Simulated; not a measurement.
**Twisted Zr2CO2 MXene bilayer, 38.21° (70 atoms) in motion**

Wanted: a short trajectory of twisted Zr2CO2 MXene bilayer, 38.21° (70 atoms) with its pair distributions.

Main program and level: unnamed code; Kohn-Sham DFT, RPBE+D4, PAW (set soft_2), plane waves.

**1. The starting structure**

The cell holds 70 atoms: 14 C, 28 Zr and 28 O. Cell: a = 8.757 Å, b = 8.757 Å, c = 26.080 Å, α = 90.0°, β = 90.0°, γ = 120.0°. It derives from Zr2CO2 (Zr2CO2 MXene). Zr2CO2 MXene (a = 3.31 Å) under Zr2CO2 MXene (a = 3.31 Å), bilayer, commensurate cell of 7 unit cells a layer, twist 38.21 deg; facing planes 2.88 Å apart; 14 Å of vacuum; layers as built, displaced by a Gaussian of 0.01 Å. Regions: layer 1, 35 atoms (7 C, 14 Zr and 14 O); layer 2, 35 atoms (7 C, 14 Zr and 14 O). Vacuum lies along c.

Limits known from the start: Sampling is at Γ alone, for a cell whose shortest periodic width is 8 Å.

**2. Single point at the start**

A single point comes first, to see the forces before anything moves.

File input.yaml:

```yaml
crystal:
  lattice:
    - [8.7574, 0.0, 0.0]
    - [-4.3787, 7.58413, 0.0]
    - [0.0, 0.0, 26.08]
  atoms:
    - { symbol: C, position: [0.00189, 0.00133, 0.35697] }
    - { symbol: Zr, position: [0.18967, 0.23873, 0.40905] }
    - { symbol: Zr, position: [0.23769, 0.04654, 0.30425] }
    - { symbol: O, position: [0.23706, 0.04875, 0.44412] }
    - { symbol: O, position: [0.18888, 0.23802, 0.26748] }
    - { symbol: C, position: [0.14179, 0.42851, 0.35612] }
    - { symbol: Zr, position: [0.33451, 0.66783, 0.40874] }
    - { symbol: Zr, position: [0.38188, 0.47526, 0.30355] }
    - { symbol: O, position: [0.38042, 0.47542, 0.44462] }
    - { symbol: O, position: [0.33378, 0.66613, 0.26826] }
    - { symbol: C, position: [0.28951, 0.86059, 0.35608] }
    - { symbol: Zr, position: [0.47645, 0.09567, 0.40835] }
    - { symbol: Zr, position: [0.5231, 0.90727, 0.30457] }
    - { symbol: O, position: [0.52387, 0.904, 0.44504] }
    - { symbol: O, position: [0.47624, 0.0969, 0.26731] }
    - { symbol: C, position: [0.42885, 0.28734, 0.35657] }
    - { symbol: Zr, position: [0.61929, 0.5236, 0.4089] }
    - { symbol: Zr, position: [0.66713, 0.33364, 0.30375] }
    - { symbol: O, position: [0.66658, 0.33279, 0.44519] }
    - { symbol: O, position: [0.61916, 0.52475, 0.26797] }
    - { symbol: C, position: [0.57193, 0.71503, 0.35641] }
    - { symbol: Zr, position: [0.76176, 0.95366, 0.4098] }
    - { symbol: Zr, position: [0.80965, 0.76376, 0.30345] }
    - { symbol: O, position: [0.80925, 0.76028, 0.44456] }
    - { symbol: O, position: [0.7624, 0.95308, 0.26923] }
    - { symbol: C, position: [0.71303, 0.14236, 0.35684] }
    - { symbol: Zr, position: [0.90815, 0.38366, 0.409] }
    - { symbol: Zr, position: [0.95219, 0.19012, 0.30376] }
    - { symbol: O, position: [0.95166, 0.1903, 0.44476] }
    - { symbol: O, position: [0.90325, 0.38175, 0.2685] }
    - { symbol: C, position: [0.85595, 0.57092, 0.35706] }
    - { symbol: Zr, position: [0.04778, 0.80603, 0.40927] }
    - { symbol: Zr, position: [0.09487, 0.61831, 0.30341] }
    - { symbol: O, position: [0.09439, 0.61969, 0.44484] }
    - { symbol: O, position: [0.05047, 0.81161, 0.26802] }
    - { symbol: C, position: [0.74078, 0.74123, 0.64339] }
    - { symbol: Zr, position: [0.50249, 0.55071, 0.69492] }
    - { symbol: Zr, position: [0.55019, 0.78795, 0.59072] }
    - { symbol: O, position: [0.54738, 0.78893, 0.73178] }
    - { symbol: O, position: [0.50322, 0.55131, 0.55495] }
    - { symbol: C, position: [0.59821, 0.0293, 0.64343] }
    - { symbol: Zr, position: [0.35877, 0.83928, 0.69662] }
    - { symbol: Zr, position: [0.40685, 0.07422, 0.59162] }
    - { symbol: O, position: [0.4049, 0.07423, 0.7319] }
    - { symbol: O, position: [0.35848, 0.83759, 0.55522] }
    - { symbol: C, position: [0.31127, 0.59844, 0.64317] }
    - { symbol: Zr, position: [0.07179, 0.40785, 0.69595] }
    - { symbol: Zr, position: [0.12214, 0.64608, 0.59079] }
    - { symbol: O, position: [0.12098, 0.64365, 0.73164] }
    - { symbol: O, position: [0.07367, 0.40787, 0.55445] }
    - { symbol: C, position: [0.45414, 0.31291, 0.64347] }
    - { symbol: Zr, position: [0.21769, 0.12602, 0.69591] }
    - { symbol: Zr, position: [0.26267, 0.35914, 0.59104] }
    - { symbol: O, position: [0.26448, 0.36002, 0.73249] }
    - { symbol: O, position: [0.21586, 0.12142, 0.55518] }
    - { symbol: C, position: [0.16707, 0.8821, 0.64344] }
    - { symbol: Zr, position: [0.92962, 0.69302, 0.69639] }
    - { symbol: Zr, position: [0.97668, 0.93076, 0.59115] }
    - { symbol: O, position: [0.97985, 0.93226, 0.7313] }
    - { symbol: O, position: [0.92756, 0.69176, 0.55527] }
    - { symbol: C, position: [0.88246, 0.45448, 0.64291] }
    - { symbol: Zr, position: [0.64759, 0.26554, 0.69635] }
    - { symbol: Zr, position: [0.69439, 0.50554, 0.59008] }
    - { symbol: O, position: [0.68974, 0.50428, 0.73219] }
    - { symbol: O, position: [0.64553, 0.2662, 0.55549] }
    - { symbol: C, position: [0.0264, 0.17191, 0.64298] }
    - { symbol: Zr, position: [0.78769, 0.97802, 0.69539] }
    - { symbol: Zr, position: [0.83477, 0.21686, 0.59143] }
    - { symbol: O, position: [0.83638, 0.21756, 0.73222] }
    - { symbol: O, position: [0.78631, 0.97927, 0.55454] }
kpoints:
  mp_grid: { grid: [1, 1, 1] }
hamiltonian:
  xc: rpbe
  dispersion: d4
scf:
  occupations: { method: gaussian, width: 0.025 }
output:
  forces: true
```

Launch:

```sh
$ dft run input.yaml --threads 4 --pin off --max-ram 8192MiB --backend cpu --events-out ev --progress --plain --runs-dir out
```

Numbers of over 12 decimals in the logs are rounded to 6 here.

Log:

```text
Engine: dft, aarch64-unknown-linux-gnu
Pseudopotentials: kind: paw
Pseudopotential: C, paw, valence charge 4, recommended cutoff 420 eV (normal), C.paw
Pseudopotential: Zr, paw, valence charge 12, recommended cutoff 420 eV (normal), Zr.paw
Pseudopotential: O, paw, valence charge 6, recommended cutoff 420 eV (normal), O.paw
Functional definition: RPBE
  parameter kappa = 0.804
  parameter beta = 0.066725
  exchange = rpbe_x(kappa = kappa, mu = beta*pi^2/3)
  correlation = pbe_c(beta = beta)
Crystal: 70 atoms, lattice volume = 1732.162 Å³
Basis set: ecut = 420 eV, 33921 PW (Γ), exchange–correlation on 120×120×360 points (8 copies of the dense FFT grid, shifted against one another)
Bands: 350, of which v1, the nominal top of the filled ones, is band 280 counted from 1 (279 counted from 0)
Symmetry: 1 space group operations
Space group: P1 (ITA 1), of the structure as read, at distance tolerance 1.2e-4 Å
k-points: 1
Non-local potential: C, projectors of the file, l = 0: 2, l = 1: 2, l = 2: 1
Non-local potential: Zr, projectors of the file, l = 0: 3, l = 1: 2, l = 2: 2, l = 3: 2
Non-local potential: O, projectors of the file, l = 0: 2, l = 1: 2, l = 2: 1
PAW form: soft (Blöchl's): semilocal exchange-correlation on the pseudo side does not see the compensation charge
PAW frozen core: C, regenerated for the run's functional, and the local potential with it (the file was generated under x = pbe(κ = 0.804, μ = 0.219515), c = pbe(β = 0.066725))
PAW frozen core: Zr, regenerated for the run's functional, and the local potential with it (the file was generated under x = pbe(κ = 0.804, μ = 0.219515), c = pbe(β = 0.066725))
PAW frozen core: O, regenerated for the run's functional, and the local potential with it (the file was generated under x = pbe(κ = 0.804, μ = 0.219515), c = pbe(β = 0.066725))
PAW one-centre angular grid: C, 110 points (default); XC on 64 Gauss nodes
PAW one-centre angular grid: Zr, 590 points (default); XC on 64 Gauss nodes
PAW one-centre angular grid: O, 110 points (default); XC on 64 Gauss nodes
Initial density: superposition of atomic densities (neutral atoms: chi_scale 0, normalization atom), corrected by the library's trained network
Initial wavefunctions: pseudopotential atomic-orbital guess
Functional: x = rpbe, c = pbe(β = 0.066725)
SCF iter   1: F=—  HF=-136917.506862 eV  |F-HF|=—  |Δ(HF+E_count)|=         —  Δρ=4.77e-3  dr2=5.60e-1  ethr=1.77e-3  ⟨swp⟩=7.0  Hψ=1446  notcnv=0  defer=33
preconditioner: auto → Resta (q_TF=auto, 2.260 Å⁻¹)  ε∞=4.0  [insulator: Δε(μ)=1.697 eV  Ē_g=9.514 eV  σ=0.025 eV  W_gap=1.00  n_scr=348 (ndim 8)  ℏωp=16.4 eV  f_vac=0.455  D(μ)=0.00/eV (n_scr^D=0)  ε∞_Penn≈4.0  vacuum switching on, ρ_ref=6.6e-3 e/Å³]
SCF iter   2: F=—  HF=-136917.414423 eV  |F-HF|=—  |Δ(HF+E_count)|=   9.24e-2  Δρ=2.24e-3  dr2=7.05e-2  ethr=1.00e-4  ⟨swp⟩=2.0  Hψ=561  notcnv=0  defer=52
SCF iter   3: F=—  HF=-136917.413721 eV  |F-HF|=—  |Δ(HF+E_count)|=   7.02e-4  Δρ=1.17e-3  dr2=2.55e-2  ethr=1.26e-5  ⟨swp⟩=2.0  Hψ=456  notcnv=0  defer=27
automatic band count: iteration 3 solves 325 bands in place of 350: the levels show a gap, and the empty bands left out lie too high to hold charge; the band table lists the bands solved (type scf.n_extra_bands for more)
SCF iter   4: F=—  HF=-136917.420974 eV  |F-HF|=—  |Δ(HF+E_count)|=   7.25e-3  Δρ=8.47e-4  dr2=2.56e-2  ethr=4.55e-6  ⟨swp⟩=3.0  Hψ=479  notcnv=0  defer=27
SCF iter   5: F=—  HF=-136917.418113 eV  |F-HF|=—  |Δ(HF+E_count)|=   2.86e-3  Δρ=1.63e-4  dr2=4.01e-4  ethr=4.55e-6  ⟨swp⟩=2.0  Hψ=449  notcnv=0  defer=27
SCF iter   6: F=—  HF=-136917.418392 eV  |F-HF|=—  |Δ(HF+E_count)|=   2.78e-4  Δρ=9.64e-5  dr2=2.19e-4  ethr=7.15e-8  ⟨swp⟩=3.0  Hψ=568  notcnv=0  defer=27
SCF iter   7: F=—  HF=-136917.418390 eV  |F-HF|=—  |Δ(HF+E_count)|=   2.07e-6  Δρ=3.90e-5  dr2=2.70e-5  ethr=3.91e-8  ⟨swp⟩=2.0  Hψ=452  notcnv=0  defer=27
SCF iter   8: F=—  HF=-136917.420022 eV  |F-HF|=—  |Δ(HF+E_count)|=   1.63e-3  Δρ=1.15e-5  dr2=2.69e-6  ethr=4.82e-9  ⟨swp⟩=2.0  Hψ=493  notcnv=0  defer=27
SCF iter   9: F=—  HF=-136917.420024 eV  |F-HF|=—  |Δ(HF+E_count)|=   2.26e-6  Δρ=8.25e-6  dr2=1.47e-6  ethr=4.80e-10  ⟨swp⟩=2.0  Hψ=466  notcnv=0  defer=27
SCF iter  10: F=—  HF=-136917.420024 eV  |F-HF|=—  |Δ(HF+E_count)|=   6.59e-8  Δρ=2.38e-6  dr2=1.13e-7  ethr=2.63e-10  ⟨swp⟩=2.0  Hψ=466  notcnv=0  defer=27
SCF iter  11: F=-136917.420024 eV  HF=-136917.420024 eV  |F-HF|=1.63e-8  |Δ(HF+E_count)|=   2.94e-8  Δρ=1.18e-6  dr2=3.07e-8  ethr=1.79e-11  ⟨swp⟩=4.0  Hψ=1056  notcnv=0
SCF 1 converged in 11 iterations: F = -136917.420024 eV  dr2 = 3.07e-8
  greatest PAW one-centre occupation: 0.995 electrons in one spin orbital (limit 2), on the Zr atom at site 62 (counted from 0), in its partial waves of l = 0
SCF converged after 11 iterations
Free energy (F): -136917.420024 eV
Harris-Foulkes:  -136917.420024 eV  (|F-HF|=1.63e-8)
Internal energy: -136917.420024 eV  (E = F + TS)
E sigma→0 (E₀):  -136917.420024 eV
Fermi energy:    4.646850 eV
--- Per-component energies (eV) ---
  E_band       = -7159.161011
  E_kinetic    = 15525.989000
  E_local      = -416613.231627  (includes V_loc(G=0)·N_el)
  E_nonlocal   = 3799.249499
  E_hartree    = 201131.116895
  E_xc         = -7338.949880
  E_vxc        = -8889.249016  (∫ρ·V_xc dr)
  E_paw        = -88721.007014  (= ΣΔE_a)
  E_vpaw       = -3244.218365  (= ΣTr[D̂ρ^β])
  E_aug_tail   = 0.068473  (compensation charges beyond the density's cutoff)
  E_ewald      = 155327.017557
  E_disp       = -24.706723  (pairwise vdW)
  E_core_change = -2.966203  (= ΣΔE_core)
  E_smearing   = -0.000000  (= −TS)
  E_closure    = 0.000000  (closes the sum)
  Σ components = -136917.420024   (vs F -136917.420024, Δ=0.00e0)
--- Forces (eV/Å), atoms counted from 1 ---
  atom   1  C     -0.17719243    -0.09432590    -0.29518505
  atom   2  Zr     0.22178416    -0.19116921     0.47513187
  atom   3  Zr    -0.11944468     0.27012456    -0.59366337
  atom   4  O      0.19942691    -0.16575500    -0.01695579
  atom   5  O      0.06026046     0.01876294     0.20402825
  atom   6  C     -0.02414719     0.12222405     0.13342260
  atom   7  Zr     0.32644146    -0.12362986     0.47051952
  atom   8  Zr    -0.14842549     0.10080144    -0.46935916
  atom   9  O     -0.14469138     0.12468441    -0.06796897
  atom  10  O     -0.13061262     0.06844489     0.03988800
  atom  11  C     -0.20912405    -0.33515675     0.13709901
  atom  12  Zr    -0.03033737     0.25008105     0.84306034
  atom  13  Zr     0.14491456    -0.22546479    -0.65562361
  atom  14  O     -0.05829782     0.03106823    -0.06657896
[...]
atom  69  O     -0.05924433    -0.07030198    -0.11190348
  atom  70  O      0.10177497    -0.09783599     0.17433092
  max |Σ_I F_I| component: 6.03e-5 eV/Å
```

It took 15 s on 4 threads of Arm Neoverse V2, shared host; peak memory 2 GiB; 55 s of CPU time.

Read from the output:

```
free energy            : -136917.4200 eV
free energy per atom   : -1955.9631 eV/atom
SCF cycles             : 11
r.m.s. force component : 0.2618 eV/Å
longest force          : 0.9088 eV/Å
Fermi energy           : 4.647 eV
```

The r.m.s. force component of 0.26 eV/Å sets the starting point.

Length of the force by element:

```tsv
element	coordination	atoms	mean length of the force (eV/Å)	spread	least	most
C	all	14	0.229	0.115	0.07	0.418
O	all	28	0.213	0.0699	0.0837	0.35
Zr	all	28	0.633	0.173	0.174	0.909
```

(Part 1 of 3 ends here.)

[Logs are printed without paths, hosts, clocks, repeated set-up lines and the standing remarks that a program may print on its own settings, such as how far it seeks lower states.]

[Hosts, paths, dates, database ids (printed as entryN), source tags and the programs' standing remarks are cut or masked in the printed files.]
